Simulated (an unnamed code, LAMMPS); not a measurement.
# A ladder of settings on glassy 74P2O5-13Na2O-13CaO (mol %) (134 atoms), part 3 of 3

One fixed geometry of glassy 74P2O5-13Na2O-13CaO (mol %) (134 atoms) is solved on a ladder of settings. A setting counts as converged where the r.m.s. difference of forces stays under 1 % of the r.m.s. force.

unnamed code; Kohn-Sham DFT, PBE, PAW (set soft_2), plane waves.

The cell: 34 P, 6 Na, 3 Ca and 91 O. The quench rate of 500 K/ps is orders of magnitude faster than experiment. The network of bonds at the start is that of the classical potential that made the cell. Sampling is at Γ alone, for a cell whose shortest periodic width is 12 Å.

So far. Step 6 (Functional HSE06): Forces differ from the reference by 348 meV/Å r.m.s., 20 % of their size; the pressure by -6.0 GPa and the gap by +1.4 eV. It took 21 min and 24 cycles; the reference's time can't be set against it, since the two runs asked for unlike analyses. Step 7 (Charge -1 (smearing 0.025 eV, spin polarised)): Forces differ from the reference by 210 meV/Å r.m.s., 12 % of their size. The charged cell sits on a uniform background.

### 8. Functional r2SCAN (500 eV)

The meta-GGA r2SCAN uses the kinetic energy density as well as the density and its gradient. Besides, the cutoff goes from 420 to 500 eV.

This step: Kohn-Sham DFT, r2SCAN, PAW (set soft_2), plane waves (unnamed code).

File input.yaml:

```yaml
crystal:
  lattice:
    - [12.33828, 0.0, 0.0]
    - [0.0, 12.33828, 0.0]
    - [0.0, 0.0, 12.33828]
  atoms:
    [... the 134 atom lines of step 3 ...]
kpoints:
  mp_grid: { grid: [1, 1, 1] }
hamiltonian:
  xc: r2scan
scf:
  occupations: { method: gaussian, width: 0.05 }
output:
  forces: true
  stress: true
  populations: true
  dos:
    method: { smearing: { sigma: 0.08 } }
    de: 0.1
    projected: { site_lists: { Ca: [Ca], Na: [Na], O: [O], P: [P] } }
  eigenvalues: true
```

Launch:

```console
dft run input.yaml --threads 8 --pin off --max-ram 15872MiB --backend cpu --events-out ev --progress --plain --runs-dir out
```

Numbers of over 12 decimals in the logs are rounded to 6 here.

Output:

```text
[...]
Crystal: 134 atoms, lattice volume = 1878.295 Å³
Basis set: ecut = 500 eV, 47833 PW (Γ), exchange–correlation on 360×360×360 points (64 copies of the dense FFT grid, shifted against one another)
Bands: 534, of which v1, the nominal top of the filled ones, is band 400 counted from 1 (399 counted from 0)
Symmetry: 1 space group operations
[...]
k-points: 1
[...]
SCF iter   1: F=—  HF=-91981.625191 eV  |F-HF|=—  |Δ(HF+E_count)|=         —  Δρ=1.21e-2  dr2=3.78e0  dr2_τ=1.32e1  ethr=1.77e-3  ⟨swp⟩=8.0  Hψ=3027  notcnv=0  defer=101
[...]
SCF iter  10: F=—  HF=-91983.704678 eV  |F-HF|=—  |Δ(HF+E_count)|=   1.03e-6  Δρ=3.36e-6  dr2=2.32e-7  dr2_τ=2.50e-8  ethr=9.54e-11  ⟨swp⟩=3.0  Hψ=850  notcnv=0  defer=129
SCF iter  11: F=-91983.704679 eV  HF=-91983.704678 eV  |F-HF|=8.46e-8  |Δ(HF+E_count)|=   2.63e-7  Δρ=1.16e-6  dr2=3.42e-8  dr2_τ=3.38e-9  ethr=1.25e-11  ⟨swp⟩=20.0  Hψ=3926  notcnv=0
SCF 1 converged in 11 iterations: F = -91983.704679 eV  dr2 = 3.42e-8
[...]
SCF converged after 11 iterations
Free energy (F): -91983.704679 eV
[...]
Internal energy: -91983.704679 eV  (E = F + TS)
E sigma→0 (E₀):  -91983.704679 eV
Fermi energy:    4.842861 eV
[...]
Σ components = -91983.704679   (vs F -91983.704679, Δ=0.00e0)
--- Forces (eV/Å), atoms counted from 1 ---
  atom   1  P      0.41371762     0.43473444    -0.04081990
  atom   2  P     -2.05332362     0.11295573     1.78234055
  atom   3  P      2.82529442     6.99230875    -1.83027630
  atom   4  P     -0.17949579     0.43450666    -4.98452153
[...]
atom 134  O      0.55054164    -0.27107471    -1.42892257
  max |Σ_I F_I| component: 2.03e-4 eV/Å
--- Stress (GPa, compression-positive) ---
       -5.071882       0.160642       0.142690
        0.160642      -0.953816      -0.168198
        0.142690      -0.168198      -3.799503
  P = ⅓ Tr σ = -3.2751 GPa (-32.751 kbar)
--- Band table (eV) ---
[...]
--- Löwdin populations: 134 sites ---
  site symbol       q [e]
     0      P      2.6927
     1      P      2.7501
     2      P      2.7904
[...]
133      O      6.8258
  spilling = 0.017000 (of n_electrons = 800.000000)
```

It took 98 s on 8 threads of Arm Neoverse N1, shared host; peak memory 5.4 GiB; 13 min of CPU time.

Forces differ from the reference by 248 meV/Å r.m.s., 14 % of their size; the pressure by -5.3 GPa and the gap by +0.39 eV.

### 9. Cutoff 600 eV

The basis is enlarged, to see how much basis error the reference still holds. It goes from 420 to 600 eV.

This step: Kohn-Sham DFT, PBE, PAW (set soft_2), plane waves (unnamed code).

input.yaml, the sections that differ from step 8:

```yaml
hamiltonian:
  xc: pbe
output:
  forces: true
  stress: true
  populations: true
  dos:
    method: { smearing: { sigma: 0.1 } }
    de: 0.1
    projected: { site_lists: { Ca: [Ca], Na: [Na], O: [O], P: [P] } }
  eigenvalues: true
basis:
  ecutwfc: "600 eV"
# crystal, kpoints, scf: as in step 8
```

Output:

```text
[...]
Crystal: 134 atoms, lattice volume = 1878.295 Å³
Basis set: ecut = 600 eV, 62669 PW (Γ), exchange–correlation on 200×200×200 points (8 copies of the dense FFT grid, shifted against one another)
Bands: 534, of which v1, the nominal top of the filled ones, is band 400 counted from 1 (399 counted from 0)
Symmetry: 1 space group operations
[...]
k-points: 1
[...]
SCF iter   1: F=—  HF=-91721.173312 eV  |F-HF|=—  |Δ(HF+E_count)|=         —  Δρ=7.44e-3  dr2=1.49e0  ethr=1.77e-3  ⟨swp⟩=8.0  Hψ=3009  notcnv=0  defer=104
[...]
SCF iter  11: F=—  HF=-91720.709730 eV  |F-HF|=—  |Δ(HF+E_count)|=   1.06e-8  Δρ=2.20e-6  dr2=1.05e-7  ethr=1.00e-10  ⟨swp⟩=3.0  Hψ=843  notcnv=0  defer=129
SCF iter  12: F=-91720.709730 eV  HF=-91720.709730 eV  |F-HF|=8.43e-9  |Δ(HF+E_count)|=   6.07e-9  Δρ=1.07e-6  dr2=2.03e-8  ethr=1.25e-11  ⟨swp⟩=21.0  Hψ=3618  notcnv=0
SCF 1 converged in 12 iterations: F = -91720.709730 eV  dr2 = 2.03e-8
[...]
SCF converged after 12 iterations
Free energy (F): -91720.709730 eV
[...]
Internal energy: -91720.709724 eV  (E = F + TS)
E sigma→0 (E₀):  -91720.709727 eV
Entropy (-TS):   -0.000006 eV (-0.000 meV/atom)
Fermi energy:    4.877747 eV
[...]
Σ components = -91720.709730   (vs F -91720.709730, Δ=0.00e0)
--- Forces (eV/Å), atoms counted from 1 ---
  atom   1  P      0.41605454     0.13412548    -0.29869786
  atom   2  P     -1.84312806     0.04042578     1.68719050
  atom   3  P      2.64578034     6.68228881    -1.94853767
  atom   4  P     -0.20720624     0.47500110    -5.00107175
[...]
atom 134  O      0.32639605     0.26066323    -0.98139859
  max |Σ_I F_I| component: 4.88e-5 eV/Å
--- Stress (GPa, compression-positive) ---
        0.356351       0.152290       0.062185
        0.152291       4.282011      -0.173357
        0.062184      -0.173359       1.623009
  P = ⅓ Tr σ = 2.0871 GPa (20.871 kbar)
--- Band table (eV) ---
[...]
--- Löwdin populations: 134 sites ---
  site symbol       q [e]
     0      P      2.7840
     1      P      2.8243
     2      P      2.8573
[...]
133      O      6.7924
  spilling = 0.017215 (of n_electrons = 800.000000)
```

Wall time 81 s (8 threads); peak memory 4.5 GiB.

Forces differ from the reference by 1.00 meV/Å r.m.s., 0.057 % of their size, well within a tolerance of 1 %; the energy by -4.1 meV/atom.

### 10. What each setting buys

Differences are against the plane-wave reference (Kohn-Sham DFT, PBE, PAW (set soft_2), plane waves), whose r.m.s. force component is 1.75 eV/Å. Energies are set beside the reference only for runs with its functional, potentials and electron count. The program adds a Pulay correction for the finite basis to its stress, so pressure follows the cutoff otherwise than in a code without one. Times are for 8 threads of Arm Neoverse N1, shared host. The reference's time includes ELF and grids, which some other runs skip.

| run | Δ force, r.m.s. (meV/Å) | share of r.m.s. force (%) | Δ energy (meV/atom) | Δ pressure (GPa) | Δ gap (eV) | cycles | time | host memory (GiB) |
| --- | --- | --- | --- | --- | --- | --- | --- | --- |
| reference | - | - | - | - | - | 12 | 4 min | 2.9 |
| accuracy high | 0.007 | 4.0e-4 | 0 | 0 | 0 | 14 | 3.9 min | 3.0 |
| dispersion D3(BJ) | 12.3 | 0.702 | - | -1.65 | 0 | 12 | 3.1 min | 2.9 |
| functional HSE06 | 348 | 19.9 | - | -5.95 | 1.43 | 24 | 21 min | 7.6 |
| charge -1 (smearing 0.025 eV, spin polarised) | 210 | 12.0 | - | - | - | 21 | 2.6 min | 5.0 |
| functional r2SCAN (500 eV) | 248 | 14.2 | - | -5.35 | 0.395 | 11 | 98 s | 5.4 |
| cutoff 600 eV | 0.997 | 0.057 | -4.12 | 0.0162 | 4.0e-4 | 12 | 81 s | 4.5 |

### 11. What the reference run shows

The comparisons rest on this run, so its electronic structure is set out here.

Length of the force by element:

| element | coordination | atoms | mean length of the force (eV/Å) | spread | least | most |
| --- | --- | --- | --- | --- | --- | --- |
| Ca | all | 3 | 2.12 | 0.547 | 1.47 | 2.81 |
| Na | all | 6 | 0.685 | 0.305 | 0.208 | 1.12 |
| O | all | 91 | 1.98 | 1.29 | 0.353 | 6.86 |
| P | all | 34 | 4.16 | 1.86 | 0.529 | 7.45 |

Intrinsic-atomic-orbital charges by element:

| element | coordination | atoms | mean charge (e) | spread | least | most |
| --- | --- | --- | --- | --- | --- | --- |
| Ca | all | 3 | 1.75 | 0.0172 | 1.72 | 1.77 |
| Na | all | 6 | 0.793 | 0.0232 | 0.748 | 0.814 |
| O | all | 91 | -0.930 | 0.0989 | -1.16 | -0.793 |
| P | all | 34 | 2.19 | 0.0513 | 2.05 | 2.30 |

Density of states as counts of states in windows of 1 eV (from the Fermi level), total and the larger projections:

| from (eV) | to (eV) | total | O p | P p | O s |
| --- | --- | --- | --- | --- | --- |
| -18 | -17 | 9.0 | 1.4 | 1.4 | 5.5 |
| -17 | -16 | 5.7 | 3.1 | 0.7 | 0.9 |
| -16 | -15 | 8.8 | 5.1 | 1.2 | 1.2 |
| -15 | -14 | 13.5 | 8.3 | 2.3 | 1.3 |
| -14 | -13 | 18.5 | 11.9 | 3.7 | 1.3 |
| -13 | -12 | 21.9 | 14.7 | 5.1 | 0.9 |
| -12 | -11 | 14.8 | 10.2 | 3.7 | 0.3 |
| -11 | -10 | 8.1 | 5.5 | 1.8 | 0.4 |
| -10 | -9 | 12.3 | 9.3 | 1.5 | 1.0 |
| -9 | -8 | 38.0 | 30.7 | 3.2 | 2.8 |
| -8 | -7 | 59.6 | 49.3 | 4.2 | 4.0 |
| -7 | -6 | 63.3 | 54.0 | 3.4 | 3.5 |
| -6 | -5 | 64.2 | 56.1 | 2.6 | 3.1 |
| -5 | -4 | 61.8 | 55.9 | 2.2 | 1.8 |
| -4 | -3 | 62.6 | 56.9 | 2.7 | 1.2 |
| -3 | -2 | 55.7 | 52.1 | 1.7 | 0.5 |
| -2 | -1 | 26.0 | 24.8 | 0.5 | 0.1 |
| -1 | 0 | 9.1 | 8.5 | 0.2 | 0.1 |
| 0 | 1 | 4.3 | 1.0 | 0.8 | 0.7 |
| 1 | 2 | 6.2 | 1.0 | 1.2 | 1.1 |
| 2 | 3 | 17.3 | 2.2 | 3.9 | 2.3 |
| 3 | 4 | 28.5 | 3.0 | 6.5 | 2.8 |
| 4 | 5 | 44.0 | 4.9 | 11.7 | 3.5 |

Between -26 and -18 eV lie 225 more states.

The levels nearest the highest filled one (over half full), pooled over k-points and spins:

| level less the highest filled one (eV) | occupation |
| --- | --- |
| -1.02 | 2 |
| -0.871 | 2 |
| -0.617 | 2 |
| -0.498 | 2 |
| -0.362 | 2 |
| 0 | 2 |
| 0.302 | 0 |
| 0.629 | 0 |
| 1.29 | 0 |
| 1.87 | 0 |
| 1.98 | 0 |
| 2.23 | 0 |

Electrostatic potential energy in the ab plane at fractional z = 0.245, with atoms of P and Na and O within 0.2 Å of it. With pseudopotentials it is smooth inside the atoms' cores, unlike the true potential.

Values in eV, 13 rows by 16 columns, each cell a mean:
```
  2 -13 -11 -27 -20 -42 -33   0   7   8   9   9  10  11  10   8
  8   8   9   8   3 -15 -11 -32 -16  -1  -3   4   9  10  10   8
 10  11  11  10   9   7   7   0  -8 -21 -23  -3   9  10  10   9
 10  10  10   9   9   9   8   6   2  -1   4   8   9  10  10  11
  6   3   5   6   5   4  -2   1   1   4   8   9   9   8   8   8
-18 -14 -21 -31  -7  -9 -39 -19 -10   1   7   9   7   0  -7 -30
 -2  -1  -4 -10   0   2   2   2  -1 -28  -7  -2 -30 -12  -9 -10
  9   9   9   8   8   9   9   9   7  -8 -38 -28 -13   3   6   8
 10  10   9   6   6   9  10   8   1 -16 -27 -24  -5   9  10  10
 11  11   7 -22 -24   6   9   7   3  -3   6 -17 -27   3   8  10
 11  10   8  -3  -4   7   9   9   9  10   9   7  -4  -8   6  10
  7  -1   0   6   7   8   8   9   9  10  10   9  -2 -34   0  10
 -2 -40 -34 -11  -2  -4  -1   7   9   9  10  10   8  -5   8   9
```
Columns run along a (12.3 Å; values clipped at the 3rd and 97th percentile), rows up along b (12.3 Å). Atoms in or near the plane, at fractional coordinates: P at (0.36, 0.94), P at (0.67, 0.39), Na at (0.24, 0.25), O at (0.41, 0.57), O at (0.75, 0.28), O at (0.78, 0.47), O at (0.98, 0.55), O at (0.84, 0.09), O at (0.19, 0.55), O at (0.48, 0.87).

Valence density in the ab plane at fractional z = 0.245, with atoms of P and Na and O within 0.2 Å of it. It is the smooth field of the valence electrons, not physical close to the nuclei.

Values in units of 1e0 e/Å³, 13 rows by 16 columns, each cell a mean:
```
0.5 0.5 0.6 3.4 1.9 0.4 0.5 0.5 0.2 0.0 0.0 0.0 0.0 0.0 0.0 0.1
0.2 0.1 0.1 0.2 0.2 0.3 0.6 3.9 2.1 0.3 0.8 0.4 0.1 0.1 0.1 0.1
0.1 0.1 0.0 0.0 0.0 0.1 0.1 0.7 0.7 0.7 2.2 1.0 0.1 0.1 0.0 0.1
0.1 0.1 0.0 0.0 0.0 0.0 0.0 0.1 0.4 0.4 0.2 0.1 0.0 0.0 0.0 0.0
0.2 0.1 0.1 0.2 0.1 0.2 0.8 0.4 0.4 0.3 0.0 0.0 0.0 0.0 0.1 0.2
2.0 0.5 2.1 3.9 0.6 0.9 4.8 1.7 0.4 0.5 0.1 0.1 0.2 0.2 0.6 3.7
0.7 0.2 0.9 1.6 0.3 0.2 0.5 0.3 0.6 3.0 1.0 0.8 4.0 1.4 0.5 1.4
0.1 0.1 0.1 0.0 0.0 0.1 0.1 0.1 0.1 0.7 0.5 0.8 1.8 0.5 0.1 0.1
0.1 0.2 0.1 0.1 0.1 0.1 0.1 0.1 0.8 1.8 0.6 1.3 1.2 0.1 0.0 0.1
0.0 0.1 0.1 4.9 5.3 0.1 0.1 0.1 0.6 1.2 0.3 2.6 3.5 0.4 0.1 0.1
0.0 0.1 0.1 1.0 1.1 0.0 0.0 0.0 0.0 0.0 0.0 0.2 0.5 0.6 0.2 0.0
0.1 0.4 0.3 0.1 0.0 0.0 0.0 0.0 0.0 0.0 0.0 0.1 1.1 4.6 1.0 0.0
0.2 0.4 0.6 1.6 0.8 0.3 0.3 0.1 0.0 0.0 0.0 0.0 0.4 1.5 0.3 0.0
```
Columns run along a (12.3 Å), rows up along b (12.3 Å). Atoms in or near the plane, at fractional coordinates: P at (0.36, 0.94), P at (0.67, 0.39), Na at (0.24, 0.25), O at (0.41, 0.57), O at (0.75, 0.28), O at (0.78, 0.47), O at (0.98, 0.55), O at (0.84, 0.09), O at (0.19, 0.55), O at (0.48, 0.87).

Mean intrinsic-atomic-orbital charges: Ca +1.75, Na +0.79, O -0.93, P +2.19 e.

### 12. Local order

Bonds and neighbours are counted at the geometry of the runs.

Density 2.45 g/cm³, 14.02 Å³ an atom.

Pair distribution functions g(r), in bins of 0.2 Å:

| r (Å) | total | O-O | O-P | O-Na | O-Ca | P-P | P-Na |
| --- | --- | --- | --- | --- | --- | --- | --- |
| 1.40 | 0.96 | 0.00 | 2.79 | 0.00 | 0.00 | 0.00 | 0.00 |
| 1.60 | 3.66 | 0.00 | 10.59 | 0.00 | 0.00 | 0.00 | 0.00 |
| 1.80 | 0.22 | 0.00 | 0.63 | 0.00 | 0.00 | 0.00 | 0.00 |
| 2.00 | 0.02 | 0.00 | 0.07 | 0.00 | 0.00 | 0.00 | 0.00 |
| 2.20 | 0.27 | 0.21 | 0.00 | 1.67 | 2.19 | 0.00 | 0.00 |
| 2.40 | 1.87 | 3.49 | 0.00 | 2.17 | 4.21 | 0.00 | 0.00 |
| 2.60 | 1.30 | 2.60 | 0.04 | 0.83 | 1.27 | 0.00 | 0.00 |
| 2.80 | 0.43 | 0.69 | 0.12 | 1.06 | 0.00 | 0.00 | 0.00 |
| 3.00 | 0.75 | 0.76 | 0.37 | 0.45 | 0.00 | 3.32 | 0.00 |
| 3.20 | 0.85 | 0.85 | 0.49 | 0.27 | 0.51 | 3.00 | 2.47 |
| 3.40 | 0.82 | 0.84 | 0.85 | 0.47 | 0.23 | 0.45 | 1.25 |
| 3.60 | 1.03 | 0.60 | 1.79 | 0.64 | 0.42 | 0.00 | 1.71 |
| 3.80 | 1.17 | 0.71 | 1.87 | 1.15 | 1.68 | 0.27 | 1.03 |
| 4.00 | 1.25 | 0.82 | 1.94 | 0.77 | 1.21 | 0.89 | 1.86 |
| 4.20 | 1.08 | 0.98 | 1.18 | 1.32 | 0.77 | 1.46 | 0.83 |
| 4.40 | 0.89 | 0.91 | 0.75 | 1.49 | 0.85 | 1.12 | 0.38 |
| 4.60 | 1.17 | 1.45 | 0.79 | 1.61 | 1.17 | 0.98 | 0.71 |
| 4.80 | 1.16 | 1.37 | 0.86 | 0.72 | 1.55 | 1.73 | 0.32 |
| 5.00 | 1.08 | 1.30 | 0.76 | 0.93 | 1.32 | 1.25 | 1.03 |
| 5.20 | 0.91 | 0.97 | 0.76 | 0.92 | 0.51 | 1.44 | 1.23 |
| 5.40 | 0.95 | 0.88 | 1.04 | 1.11 | 0.38 | 0.94 | 1.38 |
| 5.60 | 0.96 | 0.84 | 1.10 | 1.01 | 0.79 | 0.82 | 1.54 |
| 5.80 | 0.97 | 0.92 | 1.15 | 0.90 | 0.89 | 0.69 | 0.98 |
| 6.00 | 0.92 | 0.91 | 1.03 | 0.61 | 1.15 | 0.58 | 0.72 |

Bonds by pair of elements; cutoffs follow the first minimum of g(r), held within bounds set by covalent radii, and pairs that aren't listed don't count as bonded:

| pair A-B | cutoff (Å) | bonds | mean length (Å) | spread (Å) | shortest (Å) | B about A | A about B |
| --- | --- | --- | --- | --- | --- | --- | --- |
| O-P | 2.11 | 141 | 1.56 | 0.072 | 1.44 | 1.55 | 4.15 |
| O-Na | 2.71 | 19 | 2.37 | 0.135 | 2.10 | 0.209 | 3.17 |
| O-Ca | 2.93 | 16 | 2.40 | 0.112 | 2.21 | 0.176 | 5.33 |

The cutoff for O-Na falls short of the minimum of g(r), so counts run low and odd coordinations can be artefacts.

How many atoms have how many bonded neighbours:

| element | mean | 1 | 2 | 3 | 4 | 5 | 6 |
| --- | --- | --- | --- | --- | --- | --- | --- |
| Ca | 5.33 | 0 | 0 | 0 | 0 | 2 | 1 |
| Na | 3.17 | 0 | 1 | 3 | 2 | 0 | 0 |
| O | 1.93 | 15 | 67 | 9 | 0 | 0 | 0 |
| P | 4.15 | 0 | 0 | 0 | 30 | 3 | 1 |

Oxygen atoms by the number of network formers (Si, P, Ge, B, Al, As, Ga) bound to them:

| network formers bound to O | O atoms | per cent |
| --- | --- | --- |
| 0 | 0 | 0 |
| 1 | 41 | 45.1 |
| 2 | 50 | 54.9 |

Network units: each former by its oxygen neighbours and how many of them bridge to another former:

| former | O neighbours | bridging O | atoms |
| --- | --- | --- | --- |
| P | 4 | 1 | 1 |
| P | 4 | 2 | 11 |
| P | 4 | 3 | 14 |
| P | 4 | 4 | 4 |
| P | 5 | 4 | 1 |
| P | 5 | 5 | 2 |
| P | 6 | 5 | 1 |

Rings of the network by King's shortest-path rule, up to 12 atoms, one path for each pair of neighbours; H, halogens, alkali and alkaline-earth atoms are left out, and the last column divides by all other atoms, bonded or not:

| ring size (atoms) | rings | per network atom |
| --- | --- | --- |
| 8 | 2 | 0.016 |
| 10 | 4 | 0.032 |
| 12 | 3 | 0.024 |

First main peaks of g(r), for some of the pairs, lie near 2.5 Å (O-O), 1.5 Å (O-P), 2.3 Å (O-Na), 2.4 Å (O-Ca), 3.1 Å (P-P) and 3.3 Å (P-Na). 55 % of the oxygens bridge two formers (P) and 45 % are non-bridging. The commonest P unit has 4 oxygens, 3 of them shared with other formers (14 of 34 atoms). Rings of 10 atoms are the most common (44 % of those counted); sizes run from 8 to 12, where the search stops.

A closer look about P3, which bears the longest force: 13 atoms, nearest first, numbered in the order of the input, with positions taken from that point.

| atom | x | y | z | distance (Å) | bonds | intrinsic-atomic-orbital charge (e) | Fx | Fy | Fz (eV/Å) |
| --- | --- | --- | --- | --- | --- | --- | --- | --- | --- |
| P3 | 0.00 | 0.00 | 0.00 | 0.00 | 4 | 2.11 | 2.65 | 6.68 | -1.95 |
| O63 | 1.40 | -0.15 | 0.53 | 1.50 | 1 | -1.10 | 1.94 | -1.09 | 0.46 |
| O81 | -0.60 | 1.22 | 0.66 | 1.51 | 1 | -1.07 | -0.91 | -0.10 | -0.27 |
| O130 | -0.11 | -0.01 | -1.54 | 1.55 | 3 | -1.05 | -0.25 | -1.04 | 0.40 |
| O122 | -0.78 | -1.18 | 0.64 | 1.55 | 2 | -0.83 | -3.94 | -4.35 | 2.04 |
| P20 | -1.13 | -2.31 | 1.58 | 3.02 | 4 | 2.30 | 0.48 | -0.73 | -2.95 |
| Na39 | 0.73 | 1.94 | -2.74 | 3.44 | 3 | 0.79 | -0.39 | -0.51 | 0.62 |
| O123 | 0.15 | -2.44 | 2.46 | 3.47 | 2 | -0.79 | 1.76 | -0.50 | 1.86 |
| O84 | -0.43 | 3.25 | -1.25 | 3.51 | 2 | -0.94 | -0.74 | 0.48 | 0.32 |
| Na37 | 0.33 | -1.95 | -3.12 | 3.69 | 4 | 0.79 | 0.48 | 0.52 | 0.50 |
| O85 | 1.86 | -2.85 | -1.56 | 3.74 | 2 | -0.96 | 0.89 | 0.74 | 0.15 |
| O112 | -1.13 | -3.55 | 0.65 | 3.78 | 2 | -0.86 | 1.23 | 2.12 | -0.71 |
| O69 | -1.72 | 0.00 | 3.43 | 3.84 | 1 | -0.94 | -2.24 | 1.45 | 0.47 |

The column of bonds counts only the pairs O-P within 2.11 Å, O-Na within 2.71 Å, O-Ca within 2.93 Å; other neighbours, such as metal atoms beside each other in a compound, aren't counted, and periodic images can show an atom twice.

### 13. Outcome

- free energy per atom: -684.4788 eV/atom
- pressure: 2.071 GPa
- r.m.s. force component: 1.75 eV/Å
- gap (highest filled to lowest empty level): 0.3025 eV
- wall time of the 7 DFT runs: 38 min

In words: Tightening the reference moves its forces by 0.057 % with a cutoff of 600 eV and 4.0e-4 % with the preset high at the same cutoff, within the tolerance. No finished run tests a denser k-mesh on its own, so convergence there is open. Among the changes of functional, dispersion, potentials or spin set against this reference, functional HSE06 moves the forces most, by 348 meV/Å r.m.s. (20 %). The gap changes by +1.43 eV with HSE06.

In the run with charge -1 (smearing 0.025 eV, spin polarised): the cell holds a total moment of 0.990 μB. In the reference run: filled and empty levels are parted by 0.302 eV (at Γ alone); a semilocal functional tends to put such gaps too low. In a disordered cell it changes from sample to sample, and tail or defect levels can set it. 55 % of the oxygens bridge two formers (P) and 45 % are non-bridging.

Caveats: The force components of 1.8 eV/Å r.m.s. hold both thermal displacement and the mismatch between the potential that made the cell and DFT. The stress is far from hydrostatic: its diagonal is 0.3, 4.3, 1.6 GPa, compression counted positive. The pressure of 2.1 GPa is that of one thermal frame, in which the classical model's bond lengths enter as well as the volume, without the kinetic term. Charged cells carry a uniform neutralising background, with no correction for images.

[Logs are printed without paths, hosts, clocks, repeated set-up lines and the standing remarks that a program may print on its own settings, such as how far it seeks lower states.]

[Hosts, paths, dates, database ids (printed as entryN), source tags and the programs' standing remarks are cut or masked in the printed files.]
